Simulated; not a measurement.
# A CdSe/CdS heterostructure: alignment and tunnelling, part 2 of 5

Wanted: offsets, T(E) and decay with thickness for CdSe/CdS. The lead is CdSe zinc blende(111) and the layer set into it CdS zinc blende(111), on a common net of side 4.292 Å (-2.1 % and +2.2 % against typed lattice constants near PBE's). Layer spacings come from each crystal relaxed along the normal on that net, and the joins take bond lengths estimated from both crystals. The first steps treat the bulk crystals alone. r2SCAN has lattice constants of its own, so the true strain differs. A measured valence offset exists (0.42 eV, CdSe higher) and is compared at the end.

r2SCAN DFT, plane waves, PAW files (the session's first sound run).

So far. Step 3 (Band edges, strain -0.021, crystal CdSe zinc …): The searched edges give 1.03 eV, as on the mesh.

### Step 4. Relaxing along the normal, strain 0.0219, crystal CdS zinc blende(111)

System of this step: CdS. It takes space group R3m (No. 160, trigonal). The conventional cell has a = 4.292 Å, b = 4.292 Å, c = 10.131 Å, α = 90.00°, β = 90.00°, γ = 120.00°. Nearest to Cd lie 4 S at 2.53 to 2.62 Å. Nearest to S lie 4 Cd at 2.53 to 2.62 Å. Farther neighbours and most contacts between anions are not listed.

The crystal is held to the common net and relaxed along the normal.

File input.yaml:

```yaml
crystal:
  lattice:
    - [4.292, 0.0, 0.0]
    - [-2.146, 3.716981033, 0.0]
    - [0.0, 0.0, 10.1310020716]
  atoms:
    - { symbol: Cd, position: [0.0, 0.0, 0.0] }
    - { symbol: S, position: [0.0, 0.0, 0.25] }
    - { symbol: Cd, position: [0.3333333333, 0.6666666667, 0.3333333333] }
    - { symbol: S, position: [0.3333333333, 0.6666666667, 0.5833333333] }
    - { symbol: Cd, position: [0.6666666667, 0.3333333333, 0.6666666667] }
    - { symbol: S, position: [0.6666666667, 0.3333333333, 0.9166666667] }
kpoints:
  mp_grid: { grid: [6, 6, 4] }
scf:
  occupations: { method: fixed }
  max_iter: 120
hamiltonian:
  xc: r2scan
output: {}
relax:
  f_tol: 0.01
  max_steps: 40
  cell: { fix: [a, b, angles] }
```

Started as:

```bash
> dft run input.yaml --threads 4 --pin off --max-ram 16384MiB --backend cpu --events-out ev --progress --plain --runs-dir out
```

Numbers of over 12 decimals in the logs are rounded to 6 here.

The program printed:

```text
[...]
Crystal: 6 atoms, lattice volume = 161.623 Å³
Basis set: ecut = 500 eV, 4111 PW (Γ), exchange–correlation on 128×128×300 points (64 copies of the dense FFT grid, shifted against one another)
Bands: 47, of which v1, the nominal top of the filled ones, is band 39 counted from 1 (38 counted from 0)
Symmetry: 18 space group operations
[...]
k-points: 24 of 144 (time reversal used)
[...]
SCF iter   1: F=—  HF=-27526.664509 eV  |F-HF|=—  |Δ(HF+E_count)|=         —  Δρ=5.79e-3  dr2=2.83e-2  dr2_τ=4.55e-2  ethr=1.77e-3  ⟨swp⟩=5.0  Hψ=3509  notcnv=0  defer=132
[...]
SCF iter   7: F=-27526.693481 eV  HF=-27526.693481 eV  |F-HF|=2.36e-9  |Δ(HF+E_count)|=   1.90e-7  Δρ=2.54e-6  dr2=1.07e-8  dr2_τ=1.34e-9  ethr=1.28e-10  ⟨swp⟩=4.0  Hψ=3721  notcnv=0
SCF 1 converged in 7 iterations: F = -27526.693481 eV  dr2 = 1.07e-8
[...]
relax step   1: F+E_penalty+E_count = -27526.69348094 eV  Δ(F+E_penalty+E_count) = +0.000e0 eV  max|allowed force component| = 2.126e-1 eV/Å  Δτ_max = 0.0000 Å  P = -3.026 GPa  Ω = 161.623 Å³  fix = [a, b, alpha, beta, gamma]  reactions: a -4.093, b -4.093 GPa  (7 SCF iters, dr2 threshold 1.00e-7 eV, accepted)
Crystal: 6 atoms, lattice volume = 157.641 Å³
Basis set: ecut = 500 eV, 4003 PW (Γ), exchange–correlation on 128×128×300 points (64 copies of the dense FFT grid, shifted against one another)
[...]
SCF iter   7: F=-27526.729809 eV  HF=-27526.729809 eV  |F-HF|=2.71e-9  |Δ(HF+E_count)|=   2.15e-7  Δρ=6.76e-6  dr2=7.87e-8  dr2_τ=5.09e-9  ethr=7.69e-10  ⟨swp⟩=4.0  Hψ=3494  notcnv=0
SCF 2 converged in 7 iterations: F = -27526.729809 eV  dr2 = 7.87e-8
relax step   2: F+E_penalty+E_count = -27526.72980874 eV  Δ(F+E_penalty+E_count) = -3.633e-2 eV  max|allowed force component| = 8.886e-2 eV/Å  Δτ_max = 0.0347 Å  P = -1.959 GPa  Ω = 157.641 Å³  energy of the carried Pulay correction = +1.152e-3 eV  fix = [a, b, alpha, beta, gamma]  reactions: a -3.199, b -3.199 GPa  (7 SCF iters, dr2 threshold 6.00e-7 eV, accepted)
Crystal: 6 atoms, lattice volume = 157.732 Å³
Basis set: ecut = 500 eV, 4027 PW (Γ), exchange–correlation on 128×128×300 points (64 copies of the dense FFT grid, shifted against one another)
[...]
SCF iter   5: F=-27526.732304 eV  HF=-27526.732304 eV  |F-HF|=2.64e-8  |Δ(HF+E_count)|=   9.25e-7  Δρ=1.37e-5  dr2=2.60e-7  dr2_τ=5.62e-9  ethr=7.69e-10  ⟨swp⟩=4.0  Hψ=3671  notcnv=0
SCF 3 converged in 5 iterations: F = -27526.732304 eV  dr2 = 2.60e-7
relax step   3: F+E_penalty+E_count = -27526.73230446 eV  Δ(F+E_penalty+E_count) = -2.496e-3 eV  max|allowed force component| = 1.470e-2 eV/Å  Δτ_max = 0.0078 Å  P = -2.052 GPa  Ω = 157.732 Å³  energy of the carried Pulay correction = +1.126e-3 eV  fix = [a, b, alpha, beta, gamma]  reactions: a -3.116, b -3.116 GPa  (5 SCF iters, dr2 threshold 6.00e-7 eV, accepted)
[...]
relax step   4: F+E_penalty+E_count = -27526.73237749 eV  Δ(F+E_penalty+E_count) = -7.303e-5 eV  max|allowed force component| = 3.677e-5 eV/Å  Δτ_max = 0.0017 Å  P = -2.065 GPa  Ω = 157.737 Å³  energy of the carried Pulay correction = +1.124e-3 eV  fix = [a, b, alpha, beta, gamma]  reactions: a -3.096, b -3.096 GPa  (5 SCF iters, dr2 threshold 1.46e-8 eV, accepted)
[...]
SCF iter   5: F=-27526.731367 eV  HF=-27526.731367 eV  |F-HF|=2.55e-11  |Δ(HF+E_count)|=  2.69e-10  Δρ=1.38e-7  dr2=1.67e-11  dr2_τ=1.00e-11  ethr=1.00e-12  ⟨swp⟩=5.0  Hψ=3842  notcnv=0
SCF 5 converged in 5 iterations: F = -27526.731367 eV  dr2 = 1.67e-11
relax step   5: F+E_penalty+E_count = -27526.73136691 eV  Δ(F+E_penalty+E_count) = +1.011e-3 eV  max|allowed force component| = 6.551e-5 eV/Å  Δτ_max = 0.0000 Å  P = -2.071 GPa  Ω = 157.737 Å³  fix = [a, b, alpha, beta, gamma]  reactions: a -3.099, b -3.099 GPa  stress off target by 1.47e-2 GPa on what of the cell is left free  SCF on the basis re-selected at this cell (its energy is not comparable with the rows above)  (5 SCF iters)
[...]
SCF converged after 5 iterations
Free energy (F): -27526.731367 eV
[...]
Internal energy: -27526.731367 eV  (E = F + TS)
E sigma→0 (E₀):  -27526.731367 eV
Fermi energy:    5.966399 eV
[...]
--- Forces (eV/Å), atoms counted from 1 ---
  atom   1  Cd     0.00000000     0.00000000     0.00007074
  atom   2  S     -0.00000000    -0.00000000    -0.00006028
  atom   3  Cd     0.00000000     0.00000000     0.00007074
  atom   4  S     -0.00000000    -0.00000000    -0.00006028
  atom   5  Cd     0.00000000     0.00000000     0.00007074
  atom   6  S     -0.00000000    -0.00000000    -0.00006028
  max |Σ_I F_I| component: 3.14e-5 eV/Å
--- Stress (GPa, compression-positive) ---
       -3.098616      -0.000000      -0.000000
       -0.000000      -3.098616       0.000000
       -0.000000       0.000000      -0.014655
  P = ⅓ Tr σ = -2.0706 GPa (-20.706 kbar)
--- Relaxed structure (4 steps of the walk, 4 accepted, 1 SCFs on fresh bases) ---
[...]
cell:  # Å, volume = 157.7366 Å³
    - [4.292000, 0, 0]
    - [-2.146000, 3.716981, 0]
    - [0, 0, 9.887407]
  atoms:
    - { symbol: Cd, position: [-7.633466386456408e-19, 0, -0.00436928] }
    - { symbol: S, position: [7.63346638645641e-19, 0, 0.254369] }
    - { symbol: Cd, position: [0.333333, 0.666667, 0.328964] }
    - { symbol: S, position: [0.333333, 0.666667, 0.587703] }
    - { symbol: Cd, position: [0.666667, 0.333333, 0.662297] }
    - { symbol: S, position: [0.666667, 0.333333, 0.921036] }
```

It took 34 s on 4 threads of Arm Neoverse V1, shared host; peak memory 0.79 GiB; 2.2 min of CPU time.

Relaxation path:

| step | energy less that of the first step (eV) | largest force component (eV/Å) | pressure (GPa) | volume (Å³) |
| --- | --- | --- | --- | --- |
| 1 | 0.0000 | 0.2126 | -3.03 | 161.62 |
| 2 | -0.0363 | 0.0889 | -1.96 | 157.64 |
| 3 | -0.0388 | 0.0147 | -2.05 | 157.73 |
| 4 | -0.0389 | 0.0000 | -2.07 | 157.74 |
| 5* | -0.0379 | 0.0001 | -2.07 | 157.74 |

Relaxation steps marked * repeat the geometry before them on a plane-wave basis chosen anew for their cell, so energy and pressure can jump there.

The run keeps the 18 symmetry operations that it works with, so distortions that break them were not tested.

```
conventional cell, symmetrised  before  after  change
                         a (Å)   4.292  4.292  -0.0 %
                         b (Å)   4.292  4.292  -0.0 %
                         c (Å)  10.131  9.887  -2.4 %
              volume (Å³/atom)   26.94  26.29  -2.4 %
```

The atoms that moved most (Å, as changes of fractional coordinates times the final cell):

```
atom     dx     dy      dz  length
  S2  0.000  0.000   0.043   0.043
 Cd1  0.000  0.000  -0.043   0.043
 Cd3  0.000  0.000  -0.043   0.043
 Cd5  0.000  0.000  -0.043   0.043
  S4  0.000  0.000   0.043   0.043
  S6  0.000  0.000   0.043   0.043
```

The relaxed structure:

```cif
data_structure
_symmetry_space_group_name_H-M 'P 1'
_symmetry_Int_Tables_number 1
_cell_length_a 4.2920
_cell_length_b 4.2920
_cell_length_c 9.8874
_cell_angle_alpha 90.000
_cell_angle_beta 90.000
_cell_angle_gamma 120.000
_cell_volume 157.74
loop_
_atom_site_label
_atom_site_type_symbol
_atom_site_fract_x
_atom_site_fract_y
_atom_site_fract_z
_atom_site_occupancy
Cd1 Cd 0.00000 0.00000 0.99563 1
S2 S 0.00000 0.00000 0.25437 1
Cd3 Cd 0.33333 0.66667 0.32896 1
S4 S 0.33333 0.66667 0.58770 1
Cd5 Cd 0.66667 0.33333 0.66230 1
S6 S 0.66667 0.33333 0.92104 1
```

This step gave:

```
free energy  : -27526.7314 eV
Fermi energy : 5.966 eV
pressure     : -2.071 GPa
```

The relaxation ends with a largest force component of 6.6e-5 eV/Å.

### Step 5. Band edges, strain 0.0219, crystal CdS zinc blende(111)

The band edges of the next crystal.

File input.yaml:

```yaml
crystal:
  lattice:
    - [4.292, 0.0, 0.0]
    - [-2.146, 3.716981033, 0.0]
    - [0.0, 0.0, 9.8874073617]
  atoms:
    - { symbol: Cd, position: [0.0, 0.0, -0.0043692826] }
    - { symbol: S, position: [0.0, 0.0, 0.2543692826] }
    - { symbol: Cd, position: [0.3333333333, 0.6666666667, 0.3289640507] }
    - { symbol: S, position: [0.3333333333, 0.6666666667, 0.5877026159] }
    - { symbol: Cd, position: [0.6666666667, 0.3333333333, 0.6622973841] }
    - { symbol: S, position: [0.6666666667, 0.3333333333, 0.9210359493] }
kpoints:
  mp_grid: { grid: [8, 8, 4] }
  band_path: { path: [VBM, CBM], npoints: 24 }
scf:
  occupations: { method: fixed }
  max_iter: 120
hamiltonian:
  xc: r2scan
output:
  eigenvalues: true
checkpoint:
  write: CdS.run
  compress: false
  write_wavefunctions: false
```

The program printed:

```text
[...]
Crystal: 6 atoms, lattice volume = 157.737 Å³
Basis set: ecut = 500 eV, 4027 PW (Γ), exchange–correlation on 128×128×300 points (64 copies of the dense FFT grid, shifted against one another)
Bands: 47, of which v1, the nominal top of the filled ones, is band 39 counted from 1 (38 counted from 0)
Symmetry: 18 space group operations
[...]
k-points: 35 of 256 (time reversal used)
[...]
SCF iter   1: F=—  HF=-27526.702426 eV  |F-HF|=—  |Δ(HF+E_count)|=         —  Δρ=5.82e-3  dr2=2.79e-2  dr2_τ=4.62e-2  ethr=1.77e-3  ⟨swp⟩=5.0  Hψ=5130  notcnv=0  defer=191
[...]
SCF iter   7: F=-27526.733303 eV  HF=-27526.733303 eV  |F-HF|=3.50e-9  |Δ(HF+E_count)|=   1.75e-7  Δρ=2.60e-6  dr2=1.00e-8  dr2_τ=1.28e-9  ethr=1.28e-10  ⟨swp⟩=9.7  Hψ=6472  notcnv=0
SCF 1 converged in 7 iterations: F = -27526.733303 eV  dr2 = 1.00e-8
[...]
SCF converged after 7 iterations
Free energy (F): -27526.733303 eV
[...]
Internal energy: -27526.733303 eV  (E = F + TS)
E sigma→0 (E₀):  -27526.733303 eV
Fermi energy:    5.965823 eV
[...]
--- Band table (eV; the first three rows and the last of 35) ---
  k-point 0: bands = [... 35 lower, 5.2092, 5.7806, 5.7806, 5.9658, 7.2728, 8.9200, 8.9200, 12.6983, ... 4 higher]
  k-point 1: bands = [... 35 lower, 5.3871, 5.4744, 5.7242, 5.7242, 7.7055, 8.7862, 8.9020, 12.6945, ... 4 higher]
  k-point 2: bands = [... 35 lower, 5.5764, 5.5764, 5.5764, 5.5764, 8.3523, 8.3523, 8.8806, 12.7603, ... 4 higher]
  k-point 34: bands = [... 35 lower, 4.0599, 4.4013, 4.4013, 4.8750, 10.6738, 11.2398, 11.2398, 11.6080, ... 4 higher]
```

It took 35 s on 4 threads; peak memory 0.82 GiB.

Numbers from this step:

```
free energy       : -27526.7333 eV
gap on the k-mesh : 1.307 eV
gap on path       : 1.307 eV, by band count; negative where bands overlap
```

Levels at VBM (eV): -7.93, -7.93, -7.91, -7.84, -7.84, -7.84, -7.84, -7.51, -7.51, -7.49, -7.49, -7.49, -7.49, -7.44, -7.44, -3.14, -3.14, -0.76, -0.76, -0.76, -0.76, -0.19, -0.19, 0.00, 1.31, 2.95, 2.95, 6.73, 6.73, 7.10, 7.10, 7.16.

The searched edges give 1.31 eV, as on the mesh.

### Step 6. T(E) of the stack, stack CdSe 10 / CdS 2, barrier thickness 3.42 Å

This step: r2SCAN DFT, plane waves, PAW files; ballistic transmission by layer matching, the first crystal as both leads.

System of this step: CdSe (10) / CdS (2). The cell holds 12 atoms: 5 Se, 6 Cd and 1 S. Cell: a = 4.292 Å, b = 4.292 Å, c = 21.167 Å, α = 90.0°, β = 90.0°, γ = 120.0°. Regions: 0: CdSe, 10 atoms (5 Se and 5 Cd); 1: CdS, 2 atoms (1 S and 1 Cd). The structure's axis is c.

The layer is set into the first crystal, whose middle serves as both leads. T(E) is solved over a window about the lead's gap, at the wavevectors (0, 0).

File input.yaml:

```yaml
crystal:
  lattice:
    - [4.292, 0.0, 0.0]
    - [-2.146, 3.716981033, 0.0]
    - [0.0, 0.0, 21.1671209587]
  atoms:
    - { symbol: Se, position: [0.0, 0.0, 0.0] }
    - { symbol: Cd, position: [0.3333333333, 0.6666666667, 0.0436475239] }
    - { symbol: Se, position: [0.3333333333, 0.6666666667, 0.1688592279] }
    - { symbol: Cd, position: [0.6666666667, 0.3333333333, 0.2125067518] }
    - { symbol: Se, position: [0.6666666667, 0.3333333333, 0.3377184557] }
    - { symbol: Cd, position: [0.0, 0.0, 0.3813659796] }
    - { symbol: Se, position: [0.0, 0.0, 0.5065776836] }
    - { symbol: Cd, position: [0.3333333333, 0.6666666667, 0.5502252075] }
    - { symbol: Se, position: [0.3333333333, 0.6666666667, 0.6754369114] }
    - { symbol: Cd, position: [0.6666666667, 0.3333333333, 0.7190844353] }
    - { symbol: S, position: [0.6666666667, 0.3333333333, 0.8385769465] }
    - { symbol: Cd, position: [0.0, 0.0, 0.8734210267] }
kpoints:
  mp_grid: { grid: [8, 8, 1] }
scf:
  occupations: { method: fermi_dirac, width: 0.02585 }
  max_iter: 120
hamiltonian:
  xc: r2scan
output:
  eigenvalues: true
  transmission:
    leads: [[4, 6]]
    kpoints: [[0.0, 0.0]]
    e_range: [-2.02, 2.48]
    de: 0.06
  write_potential: true
  write_density: true
  volumetric_format: npy
```

The program printed:

```text
[...]
Crystal: 12 atoms, lattice volume = 337.685 Å³
Basis set: ecut = 500 eV, 8591 PW (Γ), exchange–correlation on 128×128×640 points (64 copies of the dense FFT grid, shifted against one another)
Bands: 124, of which v1, the nominal top of the filled ones, is band 103 counted from 1 (102 counted from 0)
Symmetry: 6 space group operations
[...]
k-points: 10 of 64 (time reversal used)
[...]
SCF iter   1: F=—  HF=-77914.679894 eV  |F-HF|=—  |Δ(HF+E_count)|=         —  Δρ=5.32e-3  dr2=6.03e-2  dr2_τ=9.08e-2  ethr=1.77e-3  ⟨swp⟩=6.0  Hψ=4361  notcnv=0  defer=8
[...]
SCF iter   8: F=-77914.733549 eV  HF=-77914.733549 eV  |F-HF|=3.52e-9  |Δ(HF+E_count)|=   7.67e-8  Δρ=1.57e-6  dr2=1.19e-8  dr2_τ=8.72e-10  ethr=4.85e-11  ⟨swp⟩=8.4  Hψ=4537  notcnv=0
SCF 1 converged in 8 iterations: F = -77914.733549 eV  dr2 = 1.19e-8
[...]
transmission: 5 of 29 steps passed
transmission: 13 of 29 steps passed
transmission: 21 of 29 steps passed
transmission: 29 of 29 steps passed
SCF converged after 8 iterations
Free energy (F): -77914.733549 eV
[...]
Internal energy: -77914.733549 eV  (E = F + TS)
E sigma→0 (E₀):  -77914.733549 eV
Fermi energy:    7.409261 eV
[...]
--- Band table (eV; the first three rows and the last of 10) ---
  k-point 0: bands = [... 99 lower, 6.7226, 6.7711, 6.8861, 6.8861, 7.9139, 9.0842, 9.2025, 9.6959, ... 17 higher]
  k-point 1: bands = [... 99 lower, 6.3886, 6.6536, 6.6700, 6.7526, 8.7601, 9.5589, 9.7236, 10.2841, ... 17 higher]
  k-point 2: bands = [... 99 lower, 6.1037, 6.3301, 6.3556, 6.4924, 9.7164, 9.9391, 10.4665, 10.9293, ... 17 higher]
  k-point 9: bands = [... 99 lower, 5.3194, 5.5749, 5.6618, 5.6836, 10.9498, 11.1287, 11.2159, 11.2568, ... 17 higher]
--- Transmission ---
  basis      : 163 plane waves across, 29 finite elements along
  points     : 1, as listed
  energies   : 76 from -2.020000 to 2.480000 eV about the Fermi level, 0.060000 eV apart; the leads are filled to 0.000000 eV, and channels, transmission and decay are at 0.020000 eV
  crystal 0  : Se1Cd1, at the sites [4, 6], period 3.5743 Å, over 17.87 Å; its Hamiltonian steps by up to 22.7 meV
    offset         : up to 0.0000 Å between an atom of the period and one for which it stands
    channels       : 0.000000e0 a spin
    conductance    : none, the energies end too early or step too widely for 300 K: set another output.transmission.e_range or a lower de, or, where they end at an eighth of basis.ecutwfc, a higher one
    slowest decay  : 0.0804 /Å at (0.0000, 0.0000)
  junction   : crystal 0 to crystal 0, 8.94 to 26.53 Å
    transmission   : 0.000000e0 a spin
[...]
```

Elapsed: 39 s, on 4 threads; peak memory 1.9 GiB.

This step gave:

```yaml
free_energy: -77914.7335 eV
fermi_energy: 7.409 eV
potential_step_in_the_lower_lead: 22.7 meV
slowest_decay_in_the_lead_at_its_filling_level: 0.0804 Å⁻¹
```

One spin. Table of transmission, mean over the listed wavevectors by energy, zero at the Fermi level:

energy (eV), transmission, mean over the listed wavevectors and a bar:
```
    -2.02       0.98 ###################
    -1.84       0.98 ###################
    -1.72       0.98 ###################
    -1.54       0.98 ###################
    -1.42       0.98 ###################
    -1.24       0.98 ###################
    -1.06       1.30 #########################
    -0.94       1.48 ############################
    -0.82       1.56 ##############################
    -0.76       1.54 ##############################
    -0.64       1.32 #########################
    -0.46       0.00 
    -0.34       0.00 
    -0.16       0.00 
     0.02       0.00 
     0.14       0.00 
     0.32       0.00 
     0.44       0.00 
     0.62       0.96 ###################
     0.80       0.98 ###################
     0.86       0.98 ###################
     0.92       0.98 ###################
     1.10       0.98 ###################
     1.22       0.97 ###################
     1.40       0.96 ###################
     1.52       0.95 ##################
     1.70       0.92 ##################
     1.88       0.85 ################
     2.00       0.75 ##############
     2.18       0.37 #######
     2.30       0.00 
     2.42       0.38 #######
     2.48       0.00
```

Lower lead, k parallel (0, 0); values up to 1.5 1/Å, a degenerate pair printed once or twice; energies at which all values exceed this have no row. The Im kz of the slowest decaying states by energy, zero at the Fermi level:

| energy (eV) | decay 1 (Å⁻¹) | decay 2 (Å⁻¹) | decay 3 (Å⁻¹) | decay 4 (Å⁻¹) |
| --- | --- | --- | --- | --- |
| -2.02 | 0.565 | 1.12 | 1.31 | - |
| -1.84 | 0.509 | 1.12 | 1.29 | - |
| -1.66 | 0.440 | 1.12 | 1.27 | - |
| -1.48 | 0.350 | 1.13 | 1.25 | - |
| -1.30 | 0.209 | 1.13 | 1.23 | 1.50 |
| -1.12 | 1.14 | 1.21 | 1.46 | - |
| -0.94 | 1.15 | 1.19 | 1.43 | - |
| -0.76 | 1.16 | 1.17 | 1.40 | - |
| -0.58 | 0.0129 | 1.14 | 1.17 | 1.38 |
| -0.40 | 0.0594 | 0.184 | 1.12 | 1.18 |
| -0.22 | 0.0751 | 0.299 | 1.09 | 1.20 |
| -0.04 | 0.0805 | 0.367 | 1.06 | 1.22 |
| 0.02 | 0.0804 | 0.385 | 1.05 | 1.23 |
| 0.14 | 0.0774 | 0.416 | 1.03 | 1.24 |
| 0.32 | 0.0644 | 0.453 | 1.00 | 1.26 |
| 0.50 | 0.0290 | 0.482 | 0.969 | 1.24 |
| 0.68 | 0.504 | 0.934 | 1.22 | 1.38 |
| 0.86 | 0.523 | 0.895 | 1.20 | 1.48 |
| 1.04 | 0.537 | 0.854 | 1.18 | 1.47 |
| 1.22 | 0.549 | 0.810 | 1.16 | 1.47 |
| 1.40 | 0.558 | 0.763 | 1.14 | 1.46 |
| 1.58 | 0.564 | 0.711 | 1.12 | 1.46 |
| 1.76 | 0.569 | 0.653 | 1.10 | 1.45 |
| 1.94 | 0.572 | 0.587 | 1.08 | 1.45 |
| 2.12 | 0.507 | 0.573 | 1.06 | 1.44 |
| 2.30 | 0.395 | 0.573 | 1.04 | 1.44 |
| 2.48 | 0.123 | 0.571 | 1.02 | 1.43 |

Lower lead, k parallel (0, 0). The Re kz of states that move upwards by energy, zero at the Fermi level:

```
energy (eV)  channel 1 (Å⁻¹)  channel 2 (Å⁻¹)  channel 3 (Å⁻¹)
     -2.020           -0.266                -                -
     -1.780           -0.231                -                -
     -1.600           -0.205                -                -
     -1.420           -0.178                -                -
     -1.180           -0.759           -0.759           -0.141
     -1.000           -0.543           -0.543           -0.111
     -0.820           -0.396           -0.396          -0.0789
     -0.580           -0.185           -0.185                -
     -0.400                -                -                -
     -0.220                -                -                -
      0.020                -                -                -
      0.200                -                -                -
      0.380                -                -                -
      0.620           0.0471                -                -
      0.800           0.0904                -                -
      0.980            0.126                -                -
      1.220            0.172                -                -
      1.400            0.206                -                -
      1.580            0.242                -                -
      1.820            0.295                -                -
      2.000            0.342                -                -
      2.180            0.400                -                -
      2.420            0.551                -                -
```

At the listed wavevectors the lead's channels close after -0.52 eV and open again at +0.56 eV (grid energies). At +0.76 eV, 0.2 eV over the upper of these grid energies, the mean transmission is 0.98, and at -0.72 eV it is 1.5. In the worse lead the potential repeats within 23 meV, which the program lets pass.

(Part 2 of 5 ends here.)

[Logs are printed without paths, hosts, clocks, repeated set-up lines and the standing remarks that a program may print on its own settings, such as how far it seeks lower states.]

[Hosts, paths, dates, database ids (printed as entryN), source tags and the programs' standing remarks are cut or masked in the printed files.]
